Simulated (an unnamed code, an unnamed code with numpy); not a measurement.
# Carriers in In5Ga3As8 (alloy, x = 0.375, one random ordering in a cell of 16 atoms, cell built by hand), part 3 of 3

Aim: where do the bands of In5Ga3As8 (alloy, x = 0.375, one random ordering in a cell of 16 atoms, cell built by hand) have their extrema, how heavy are electrons and holes, and what Seebeck coefficient follows?

unnamed code; DFT r2SCAN, scalar-relativistic, plane waves, PAW; PAW set soft_1.

So far, gap on the ground-state mesh (eV): step 2 (a first look on a coarse mesh) 0.327; step 3 (relaxing cell and atoms) 0.174; step 4 (relaxing cell and atoms, k-mesh 6×6×6, smearing width 0.01 eV) 0.180; step 5 (relaxing cell and atoms, k-mesh 6×6×6, smearing width 0.01 eV) 0.180; step 7 (k-mesh 6×6×6, smearing width 0.01 eV, other band count) 0.180.

The structure was built from a prototype and need not be the compound's stable phase.

### 8. Transport from the interpolated bands

Boltzmann transport with one relaxation time: doping only moves the chemical potential, and τ drops out of the Seebeck and Hall coefficients.

This step: DFT r2SCAN, scalar-relativistic, plane waves, PAW; PAW set soft_1 (unnamed code with numpy post-processing).

This step gave:

| Quantity | Value |
| --- | --- |
| hole density-of-states mass at 300 K | 0.998 m_e, all valleys |
| electron density-of-states mass at 300 K | 0.0581 m_e, all valleys; rough where light |
| gap used | 0.18 eV |

Rigid bands, constant relaxation time; rows that the mesh does not resolve are left out; y agrees with x. Transport, by row:

| T (K) | doping (cm^-3, + holes) | mu - E_VBM (eV) | S x (uV/K) | S z (uV/K) | sigma/tau x (1/(Ω m s)) | sigma/tau z (1/(Ω m s)) | kappa_e/tau x (W/(m K s)) | kappa_e/tau z (W/(m K s)) | S² sigma/tau x (W/(m K² s)) | S² sigma/tau z (W/(m K² s)) | R_H, B along z (cm³/C) | Lorenz number (1e-8 V²/K²) | conductivity mass (m_e) | minority/majority carriers | mean S with tau ~ 1/DOS (uV/K) |
| --- | --- | --- | --- | --- | --- | --- | --- | --- | --- | --- | --- | --- | --- | --- | --- |
| 300 | -1.00e21 | 1.441 | -22.8 | -23.3 | 9.37e19 | 7.91e19 | 6.73e14 | 5.70e14 | 4.86e10 | 4.29e10 | -0.00385 | 2.4 | 0.317 | 1.60e-26 | -8.4 |
| 300 | -3.00e20 | 1.192 | -24.6 | -22.2 | 3.40e19 | 3.11e19 | 2.69e14 | 2.36e14 | 2.07e10 | 1.53e10 | -0.0138 | 2.6 | 0.256 | 7.90e-22 | 21.9 |
| 300 | -1.00e20 | 0.9521 | -21.5 | -22.5 | 1.75e19 | 1.61e19 | 1.33e14 | 1.28e14 | 8.13e9 | 8.16e9 | -0.0562 | 2.56 | 0.165 | 2.50e-17 | 26.9 |
| 300 | 1.00e18 | 0.0827 | 437.5 | 438.7 | 5.22e16 | 4.89e16 | 1.56e12 | 1.51e12 | 9.99e9 | 9.41e9 | 0.225 | 10.1 | 0.556 | 0.008 | -342.5 |
| 300 | 3.00e18 | 0.0538 | 413 | 416.6 | 1.45e17 | 1.36e17 | 1.49e12 | 1.42e12 | 2.48e10 | 2.36e10 | 1.51 | 3.44 | 0.595 | 8.80e-4 | 27.5 |
| 300 | 1.00e19 | 0.0203 | 321.6 | 325.3 | 4.81e17 | 4.51e17 | 3.70e12 | 3.51e12 | 4.97e10 | 4.77e10 | 0.499 | 2.57 | 0.599 | 7.30e-5 | 208.2 |
| 300 | 3.00e19 | -0.0144 | 238 | 241.2 | 1.45e18 | 1.37e18 | 1.10e13 | 1.05e13 | 8.21e10 | 7.96e10 | 0.159 | 2.54 | 0.595 | 6.30e-6 | 161.2 |
| 300 | 1.00e20 | -0.0647 | 163.7 | 165.9 | 5.00e18 | 4.77e18 | 3.74e13 | 3.60e13 | 1.34e11 | 1.31e11 | 0.0415 | 2.5 | 0.573 | 2.70e-7 | 98 |
| 300 | 3.00e20 | -0.1328 | 106.4 | 108.6 | 1.69e19 | 1.64e19 | 1.12e14 | 1.10e14 | 1.91e11 | 1.93e11 | 0.0132 | 2.22 | 0.505 | 6.50e-9 | 73.7 |
| 300 | 1.00e21 | -0.2693 | 41.7 | 42.8 | 6.18e19 | 6.17e19 | 4.19e14 | 4.17e14 | 1.08e11 | 1.13e11 | 0.00466 | 2.26 | 0.456 | 9.90e-12 | 28.6 |
| 600 | -3.00e20 | 1.173 | -53 | -47.8 | 3.45e19 | 3.10e19 | 5.78e14 | 5.13e14 | 9.69e10 | 7.09e10 | -0.0145 | 2.78 | 0.254 | 4.00e-11 | 29.3 |
| 600 | -1.00e20 | 0.9343 | -38.4 | -37 | 1.74e19 | 1.63e19 | 2.75e14 | 2.56e14 | 2.57e10 | 2.23e10 | -0.0575 | 2.63 | 0.166 | 1.20e-8 | 42.6 |
| 600 | -3.00e19 | 0.6391 | -42.7 | -42 | 8.45e18 | 8.02e18 | 1.19e14 | 1.13e14 | 1.54e10 | 1.42e10 | -0.208 | 2.35 | 0.102 | 1.20e-5 | -3.6 |
| 600 | 1.00e18 | 0.193 | -65.9 | -64.6 | 5.34e17 | 5.14e17 | 3.90e13 | 3.78e13 | 2.32e9 | 2.15e9 | -3.97 | 12.2 | - | 0.5 | -182.3 |
| 600 | 3.00e18 | 0.162 | 67.6 | 69.6 | 4.59e17 | 4.42e17 | 4.72e13 | 4.58e13 | 2.09e9 | 2.14e9 | -3.24 | 17.2 | - | 0.17 | -217.7 |
| 600 | 1.00e19 | 0.107 | 312.4 | 315.5 | 6.51e17 | 6.27e17 | 3.98e13 | 3.86e13 | 6.35e10 | 6.25e10 | -0.372 | 10.2 | 0.449 | 0.023 | -263.4 |
| 600 | 3.00e19 | 0.0477 | 329.9 | 333.2 | 1.65e18 | 1.60e18 | 3.28e13 | 3.19e13 | 1.80e11 | 1.77e11 | 0.104 | 3.32 | 0.519 | 0.0026 | -156.3 |
| 600 | 1.00e20 | -0.026 | 248 | 251 | 5.51e18 | 5.35e18 | 6.90e13 | 6.74e13 | 3.39e11 | 3.37e11 | 0.042 | 2.09 | 0.516 | 1.90e-4 | 100.1 |
| 600 | 3.00e20 | -0.112 | 164.7 | 167.1 | 1.74e19 | 1.70e19 | 1.97e14 | 1.94e14 | 4.71e11 | 4.76e11 | 0.0143 | 1.89 | 0.49 | 1.20e-5 | 115 |
| 600 | 1.00e21 | -0.2614 | 77.4 | 78.3 | 5.93e19 | 5.92e19 | 6.92e14 | 6.86e14 | 3.55e11 | 3.63e11 | 0.00466 | 1.94 | 0.476 | 2.10e-7 | 52.3 |
| 900 | -1.00e20 | 0.9052 | -61.2 | -58.3 | 1.70e19 | 1.59e19 | 4.38e14 | 4.00e14 | 6.38e10 | 5.41e10 | -0.0594 | 2.84 | 0.169 | 1.50e-5 | 43.9 |
| 900 | -3.00e19 | 0.6196 | -67.2 | -66.3 | 8.12e18 | 7.70e18 | 1.76e14 | 1.66e14 | 3.66e10 | 3.38e10 | -0.211 | 2.4 | 0.106 | 0.002 | -8.6 |
| 900 | 3.00e18 | 0.2557 | -30.5 | -26.8 | 1.63e18 | 1.57e18 | 1.53e14 | 1.49e14 | 1.51e9 | 1.13e9 | -1.14 | 10.5 | - | 0.53 | -134.8 |
| 900 | 1.00e19 | 0.205 | 93 | 98.1 | 1.48e18 | 1.44e18 | 1.82e14 | 1.77e14 | 1.28e10 | 1.38e10 | -0.842 | 13.6 | - | 0.17 | -167.4 |
| 900 | 3.00e19 | 0.1297 | 271.3 | 275.5 | 2.10e18 | 2.04e18 | 1.57e14 | 1.53e14 | 1.54e11 | 1.55e11 | -0.118 | 8.33 | 0.419 | 0.03 | -208.1 |
| 900 | 1.00e20 | 0.0299 | 278 | 280.6 | 5.75e18 | 5.64e18 | 1.32e14 | 1.28e14 | 4.45e11 | 4.44e11 | 0.0335 | 2.54 | 0.494 | 0.0028 | -129.4 |
| 900 | 3.00e20 | -0.0785 | 199.3 | 201.2 | 1.72e19 | 1.69e19 | 2.65e14 | 2.60e14 | 6.81e11 | 6.85e11 | 0.0146 | 1.71 | 0.495 | 2.40e-4 | 78.4 |
| 900 | 1.00e21 | -0.2455 | 104.5 | 105.2 | 5.57e19 | 5.56e19 | 8.59e14 | 8.48e14 | 6.08e11 | 6.15e11 | 0.00469 | 1.71 | 0.506 | 8.50e-6 | 67 |

Mean of the diagonal. Seebeck coefficient against p-type doping:

| p-type doping (cm^-3) | 300 K (μV/K) | 600 K (μV/K) | 900 K (μV/K) |
| --- | --- | --- | --- |
| 1.0e17 | - | - | - |
| 1.0e18 | 438 | -65.5 | - |
| 3.0e18 | 414 | 68.3 | -29.2 |
| 1.0e19 | 323 | 313 | 94.7 |
| 3.0e19 | 239 | 331 | 273 |
| 1.0e20 | 164 | 249 | 279 |
| 3.0e20 | 107 | 166 | 200 |
| 1.0e21 | 42.1 | 77.7 | 105 |

The density of states has structure finer than the step of the table below, so its rows give means over 0.1 eV, whole bins alone (the curve runs from -1.5 to 1.68 eV). Peaks (eV: height): -1.46: 12.1, -1.20: 12.9, -0.90: 11.1, -0.52: 5.90.

Density of states against energy, zero at the valence-band maximum; means over each step:

| energy (eV) | density of states (states/eV/cell) |
| --- | --- |
| -1.4 | 10.9 |
| -1.3 | 9.47 |
| -1.2 | 11.5 |
| -1.1 | 9.72 |
| -1.0 | 8.21 |
| -0.9 | 9.45 |
| -0.8 | 7.80 |
| -0.7 | 5.84 |
| -0.6 | 4.67 |
| -0.5 | 4.69 |
| -0.4 | 3.31 |
| -0.3 | 2.71 |
| -0.2 | 2.21 |
| -0.1 | 1.25 |
| 0.0 | 0.206 |
| 0.1 | 0 |
| 0.2 | 0.00475 |
| 0.3 | 0.0154 |
| 0.4 | 0.0243 |
| 0.5 | 0.0349 |
| 0.6 | 0.0475 |
| 0.7 | 0.0608 |
| 0.8 | 0.0761 |
| 0.9 | 0.140 |
| 1.0 | 0.252 |
| 1.1 | 0.361 |
| 1.2 | 0.614 |
| 1.3 | 1.17 |
| 1.4 | 1.51 |
| 1.5 | 1.87 |
| 1.6 | 2.31 |

The hot, lightly doped rows show conduction by both carriers. Its onset is set by the gap, which a semilocal level does not get right.

Settings: bands on 6×6×6 points, 213 star functions (5 a point), sums on 42×42×48; no shift of the gap.

The thermal density-of-states mass of electrons, 0.058 mₑ, differs from 0.016 mₑ from the curvature and the valley count: the sum on the mesh is rough for so light a band.

### 9. Outcome

* gap: 0.180 eV, direct
* valence-band maximum: Γ
* conduction-band minimum: Γ
* electron masses (mₑ): 0.0146, 0.0146, 0.0203
* hole masses along [100], from the top branch down (mₑ): 3, 0.0141, 0.528
* hole masses along [001], from the top branch down (mₑ): 0.411, 0.411, 0.0202
* Seebeck coefficient at 300 K, p-type 1e19 cm⁻³ (x, y, z): 322, 322, 325 µV/K

In words: In5Ga3As8 (alloy, x = 0.375, one random ordering in a cell of 16 atoms, cell built by hand) has a direct gap of 0.18 eV at this level, from Γ to Γ, with conductivity masses of 0.016 mₑ (from the curvature) for electrons and 0.56 mₑ (thermal average) for holes. It turns non-parabolic quickly (4.4 per eV), so the mass rises with filling. The valence top is 2-fold degenerate, so holes have several branches whose masses depend on direction. At 1e20 cm⁻³ and 300 K the power factor over τ is larger for holes, by a factor of 16; equal relaxation times are assumed, which favours heavy bands. At low doping and high temperature, carriers excited across this gap cut the Seebeck coefficient and raise the Lorenz number. Semilocal functionals usually give gaps that are too small, and light masses that are too light along with them. Spin–orbit coupling is left out, which can shift and split bands of the heavier elements. The PAW files were made for PBE, whichever functional acts on the valence electrons. One small ordered cell stands for the alloy; a random alloy has other splittings and another bowing.

Wall times in the study that this comes from, which may hold more runs than are used here (unnamed code, r2SCAN, In5Ga3As8, 16 atoms, cutoff 500 eV), all on 4 threads of Intel Xeon at 2.50GHz (Skylake/Cascade Lake), shared host:

| run | k-mesh | dense mesh | runs | wall time |
| --- | --- | --- | --- | --- |
| SCF | 4×4×4 | – | 1 | 2.8 min |
| cell relaxation | 4×4×4 | – | 1 | 12 min |
| cell relaxation | 6×6×6 | – | 2 | 12 to 13 min each |
| SCF, dense-mesh levels and bands, from a saved state | 6×6×6 | 6×6×6 | 1 | 6.5 min |
| SCF and states at listed k-points, from a saved state | 6×6×6 | – | 1 | 11 min |

Each time is that of one step. Some steps read the files of earlier runs, which need not all be listed here.

[Hosts, paths, dates, database ids (printed as entryN), source tags and the programs' standing remarks are cut or masked in the printed files.]
